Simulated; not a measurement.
# Ag(100) / 5.5 Å vacuum / Fe(100): current against voltage, part 2 of 2

Wanted: I(V), the biased transmission and the potential profile of Ag(100) / 5.5 Å vacuum / Fe(100).

unnamed code; plane-wave DFT, PBE, PAW files, collinear spin; density and current solved under bias between two reservoirs (Landauer), atoms on ideal sites; PAW set soft_1.

So far: The starting structure; The bias sweep.

## (2) The bias sweep (continued)

Curves for up to five of the biases; the window between the two Fermi levels is ±V/2. The transmission per spin, zone mean, spin down by energy, zero at the mean Fermi level; read off at these points:

| energy (eV) | 0 V | 0.8 V | -0.8 V | 1.6 V | -1.6 V |
| --- | --- | --- | --- | --- | --- |
| -1.080 | - | - | - | 0.00596 | 0.00181 |
| -0.972 | - | - | - | 0.00314 | 0.00133 |
| -0.864 | - | - | - | 0.00139 | 0.00127 |
| -0.756 | - | - | - | 0.0114 | 0.00191 |
| -0.648 | - | 0.00918 | 0.00316 | 0.0218 | 0.00180 |
| -0.540 | - | 0.00425 | 0.00478 | 0.0142 | 0.00466 |
| -0.432 | - | 0.00305 | 0.00857 | 0.0305 | 0.00316 |
| -0.324 | - | 0.0432 | 0.0109 | 0.0462 | 0.00857 |
| -0.216 | 0.0112 | 0.0428 | 0.0165 | 0.0644 | 0.00523 |
| -0.108 | 0.00506 | 0.0357 | 0.0205 | 0.0612 | 0.00933 |
| 0.000 | 0.0187 | 0.0531 | 0.0245 | 0.0718 | 0.0115 |
| 0.036 | 0.0785 | 0.0577 | 0.0261 | 0.0835 | 0.0145 |
| 0.108 | 0.0399 | 0.0521 | 0.0251 | 0.0763 | 0.0249 |
| 0.144 | 0.0567 | 0.0655 | 0.0335 | 0.0677 | 0.0231 |
| 0.216 | 0.0330 | 0.0761 | 0.0137 | 0.0679 | 0.0353 |
| 0.324 | - | 0.0739 | 0.00920 | 0.0860 | 0.0319 |
| 0.432 | - | 0.107 | 0.0706 | 0.0547 | 0.0400 |
| 0.540 | - | 0.0899 | 0.0593 | 0.0398 | 0.0496 |
| 0.648 | - | 0.108 | 0.0548 | 0.0395 | 0.0185 |
| 0.756 | - | - | - | 0.0281 | 0.0273 |
| 0.864 | - | - | - | 0.0167 | 0.0695 |
| 0.972 | - | - | - | 0.0249 | 0.0419 |
| 1.080 | - | - | - | 0.0351 | 0.0635 |

Open channels of the leads at 0 V, zone mean against energy, zero at the Fermi level:

| energy (eV) | channels left up | channels_left down | channels right up | channels_right down |
| --- | --- | --- | --- | --- |
| -0.288 | 0.923 | 0.923 | 2.15 | 1.37 |
| -0.252 | 0.923 | 0.923 | 2.32 | 1.31 |
| -0.216 | 0.923 | 0.923 | 2.28 | 1.18 |
| -0.180 | 0.923 | 0.923 | 2.19 | 1.11 |
| -0.144 | 0.883 | 0.883 | 2.21 | 1.03 |
| -0.108 | 0.883 | 0.883 | 2.05 | 0.969 |
| -0.072 | 0.883 | 0.883 | 1.97 | 0.949 |
| -0.036 | 0.923 | 0.923 | 1.99 | 0.949 |
| 0.000 | 0.923 | 0.923 | 1.91 | 0.908 |
| 0.036 | 0.923 | 0.923 | 2.07 | 0.898 |
| 0.072 | 0.923 | 0.923 | 1.80 | 0.949 |
| 0.108 | 0.923 | 0.923 | 1.63 | 0.949 |
| 0.144 | 0.883 | 0.883 | 1.34 | 0.847 |
| 0.180 | 0.883 | 0.883 | 1.34 | 0.786 |
| 0.216 | 0.923 | 0.923 | 1.24 | 0.929 |
| 0.252 | 0.923 | 0.923 | 1.16 | 0.969 |
| 0.288 | 0.923 | 0.923 | 1.14 | 0.929 |

The Hartree potential energy less that at 0 V, planar mean by z:

| z (Å) | 0.8 V (eV) | -0.8 V (eV) | 1.6 V (eV) | -1.6 V (eV) |
| --- | --- | --- | --- | --- |
| 5 | 0.360 | -0.364 | 0.729 | -0.732 |
| 10 | 0.397 | -0.401 | 0.799 | -0.806 |
| 15 | 0.391 | -0.397 | 0.786 | -0.798 |
| 20 | 0.386 | -0.390 | 0.776 | -0.783 |
| 25 | 0.386 | -0.391 | 0.775 | -0.780 |
| 30 | 0.386 | -0.395 | 0.777 | -0.783 |
| 35 | -0.390 | 0.390 | -0.785 | 0.780 |
| 40 | -0.390 | 0.391 | -0.782 | 0.778 |
| 45 | -0.396 | 0.392 | -0.787 | 0.781 |
| 50 | -0.398 | 0.397 | -0.792 | 0.791 |
| 55 | -0.400 | 0.398 | -0.796 | 0.794 |
| 60 | -0.336 | 0.339 | -0.668 | 0.675 |

Spin density in the ca plane at fractional y = 0.500, with atoms of Ag and Fe within 0.2 Å of it.

Ten even steps from '0' (0.0 e/Å³) to '9' (4.4 e/Å³), each cell a mean:
```
00000000000000000000000000000000000000000000
00000000000000000000000000000000000000000000
00000000000000000000000000001441000014200000
00000000000000000000000000003993000039610000
00000000000000000000000000002772000026410000
00000000000000000000000000000110000001100000
00000000000000000000000000000000000000000000
00000000000000000000000000000000000000000000
```
Columns run along c (16.0 Å, from fractional 0.38 to 0.62 of the cell), rows up along a (2.9 Å). Atoms in or near the plane, at fractional coordinates: Ag at (0.39, 0.50), Ag at (0.46, 0.50), Fe at (0.54, 0.50), Fe at (0.59, 0.50).

Valence density in the ca plane at fractional y = 0.500, with atoms of Ag and Fe within 0.2 Å of it. It is the smooth field of the valence electrons, not physical close to the nuclei.

Ten steps, logarithmic in the rise over the least value, from '0' (0 e/Å³) to '9' (24 e/Å³), each cell a mean:
```
11111111111111111000000000001111111111111111
12344211111113442100000000002332111123321111
14687421000136775200000000015775211268741113
25898521000147996310000000027997211379952114
14788521000147886200000000026996211379852113
13565311000124664100000000013553111245521112
11232111111112221000000000001121111112211111
11111111111111110000000000000111111111111111
```
Columns run along c (16.0 Å, from fractional 0.38 to 0.62 of the cell), rows up along a (2.9 Å). Atoms in or near the plane, at fractional coordinates: Ag at (0.39, 0.50), Ag at (0.46, 0.50), Fe at (0.54, 0.50), Fe at (0.59, 0.50).

ELF in the ca plane at fractional y = 0.500, with atoms of Ag and Fe within 0.2 Å of it. It is the smooth field of the valence electrons, not physical close to the nuclei.

Values, 5 rows by 16 columns, each cell a mean:
```
0.19 0.23 0.18 0.17 0.19 0.23 0.16 0.05 0.03 0.16 0.18 0.29 0.34 0.22 0.30 0.33
0.30 0.50 0.20 0.16 0.28 0.51 0.23 0.06 0.03 0.13 0.37 0.30 0.28 0.41 0.26 0.27
0.37 0.65 0.23 0.15 0.33 0.66 0.27 0.06 0.03 0.14 0.58 0.42 0.23 0.66 0.31 0.24
0.26 0.40 0.19 0.16 0.24 0.41 0.20 0.05 0.03 0.14 0.25 0.25 0.31 0.27 0.25 0.29
0.19 0.18 0.19 0.17 0.18 0.18 0.15 0.05 0.03 0.17 0.23 0.35 0.34 0.28 0.34 0.34
```
Columns run along c (16.0 Å, from fractional 0.38 to 0.62 of the cell), rows up along a (2.9 Å). Atoms in or near the plane, at fractional coordinates: Ag at (0.39, 0.50), Ag at (0.46, 0.50), Fe at (0.54, 0.50), Fe at (0.59, 0.50).

The biased cycles converged, and the potential of a lead differs from one period to the next by at most 91 meV, more than the few hundredths of an eV wanted.

By hand: at 1.6 V the transmission averages 0.0413 per spin between −V/2 and V/2, so I ≈ G0 T V = 7.748×10⁻⁵ S × 0.0413 × 1.6 V = 5.1e-6 A, against 5.1e-6 A from the program's sum.

## (3) Differences of the sweep

w

This step: plane-wave DFT, PBE, PAW files, collinear spin; density and current solved under bias between two reservoirs (Landauer), differences of the sweep; PAW set soft_1.

dI/dV by differences against bias:

| bias (V) | dI/dV by differences (G0 a cell) |
| --- | --- |
| -1.200 | 0.0237 |
| -0.400 | 0.0263 |
| 0.400 | 0.0427 |
| 1.200 | 0.0403 |

Rectification, by row:

| \|V\| (V) | I(+V) / \|I(-V)\| |
| --- | --- |
| 0.8 | 1.626 |
| 1.6 | 1.661 |

## (4) Results

- conductance at 0 V: 3.0e13 S/m²
- current density at -1.6 V: -3.71e13 A/m²
- current density at -0.8 V: -1.95e13 A/m²
- current density at 0.8 V: 3.17e13 A/m²
- current density at 1.6 V: 6.17e13 A/m²
- voltage drop at 1.6 V: 1.56 V

**Reading.** The junction passes 6.2e13 A/m² at 1.6 V and has a conductance of 3.0e13 S/m² at 0 V. With 0.032 G0 per surface cell the junction is in the tunnelling regime. 97.4 % of the bias falls between the cuts in the two leads at 1.6 V, the rest at the reservoirs. From 0.8 to 1.6 V in size, I/V changes by a factor of 0.97 on the positive branch (near linear) and 0.95 on the negative one (near linear). The conductance at 0 V is 0.75 times I/V at 0.8 V: the window of that bias is wider than the energies solved at 0 V, so the cause isn't traced. At ±1.6 V the current is 1.7 times larger when the lower lead has the higher Fermi level, and the half mesh gives the same sense (1.6). The leads' potential fails to repeat by up to 91 meV, more than the few hundredths of an eV wanted. On every other k-point the current differs by up to 24 % (at 0.8 V), so the mesh isn't converged. One magnetic start was tried, and the two spins conduct in parallel without mixing. Fe(100) is stretched by 0.80 % in plane to fit Ag(100), at its own atomic volume.

Measured cost of a run of the study that this comes from (SCF and current under bias, PBE, spin-polarised, Fe17Ag12, 29 atoms, k-mesh 7×7×1, cutoff 420 eV): 75 min on 4 threads of Arm Neoverse V1, shared host.

[Logs are printed without paths, hosts, clocks, repeated set-up lines and the standing remarks that a program may print on its own settings, such as how far it seeks lower states.]

[Hosts, paths, dates, database ids (printed as entryN), source tags and the programs' standing remarks are cut or masked in the printed files.]
